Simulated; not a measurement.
# Calculated records

```xyz
10
Lattice="3.520 0.000 0.000 0.000 3.520 0.000 0.000 0.000 24.040" Properties=species:S:1:pos:R:3 subject="Simulated STM of Cr monolayer on Ni(100), started antiferromagnetic" method="plane-wave DFT, PBE, built-in PAW; Tersoff-Hamann images (and 3 further levels or steps)" program="unnamed code" settings_of_one_run="cutoff 420 eV, 18×18×1 k-mesh, Fermi-Dirac occupations, smearing width 0.05 eV, collinear spin, surface Cr monolayer on Ni(100), started antiferromagnetic, biases (-0.2, -0.7, -1.5, 0.2, 0.7, 1.5) V, heights (3, 5) Å, PAW set soft 2, starting moments 0.7 0.7 0.7 0.7 0.7 0.7 0.7 0.7 3 -3 μB" cost="6 runs, 41 min in all on 4 threads of Arm Neoverse V1, shared host (the runs of this entry)" notes="The run is spin-polarised, with a total moment of 4.91 μB a cell (absolute 10.98). The program’s warnings: moment headroom below auto and xc potential rough in thin density. The in-plane cell was held at the value typed in, not relaxed." work_function="4.93 eV" filled_states_sample_bias_minus_0p2_v_setpoint_the_mean_density_at_3_a="corrugation 0.055 Å, highest over Cr" filled_states_sample_bias_minus_0p2_v_setpoint_the_mean_density_at_5_a="corrugation 0.025 Å, highest over Cr" filled_states_sample_bias_minus_0p7_v_setpoint_the_mean_density_at_3_a="corrugation 0.021 Å, highest over Cr" filled_states_sample_bias_minus_0p7_v_setpoint_the_mean_density_at_5_a="corrugation 0.0044 Å, too flat to name a site" filled_states_sample_bias_minus_1p5_v_setpoint_the_mean_density_at_3_a="corrugation 0.016 Å, highest over Ni" filled_states_sample_bias_minus_1p5_v_setpoint_the_mean_density_at_5_a="corrugation 0.0060 Å, too flat to name a site" empty_states_sample_bias_plus_0p2_v_setpoint_the_mean_density_at_3_a="corrugation 0.028 Å, highest 0.7 Å off the nearest upper atom (Cr)" empty_states_sample_bias_plus_0p2_v_setpoint_the_mean_density_at_5_a="corrugation 0.010 Å, highest over Cr" empty_states_sample_bias_plus_0p7_v_setpoint_the_mean_density_at_3_a="corrugation 0.042 Å, highest over Cr" empty_states_sample_bias_plus_0p7_v_setpoint_the_mean_density_at_5_a="corrugation 0.0029 Å, too flat to name a site" empty_states_sample_bias_plus_1p5_v_setpoint_the_mean_density_at_3_a="corrugation 0.090 Å, highest over Cr" empty_states_sample_bias_plus_1p5_v_setpoint_the_mean_density_at_5_a="corrugation 0.014 Å, highest over Cr"
Ni    0.000    0.000    8.500
Ni    1.760    1.760    8.500
Ni    0.000    1.760   10.260
Ni    1.760    0.000   10.260
Ni    0.000    0.000   12.016
Ni    1.760    1.760   12.025
Ni    0.000    1.760   13.793
Ni    1.760    0.000   13.793
Cr    0.000    0.000   15.646
Cr    1.760    1.760   15.652
```

[Logs are printed without paths, hosts, clocks, repeated set-up lines and the standing remarks that a program may print on its own settings, such as how far it seeks lower states.]

[Hosts, paths, dates, database ids (printed as entryN), source tags and the programs' standing remarks are cut or masked in the printed files.]
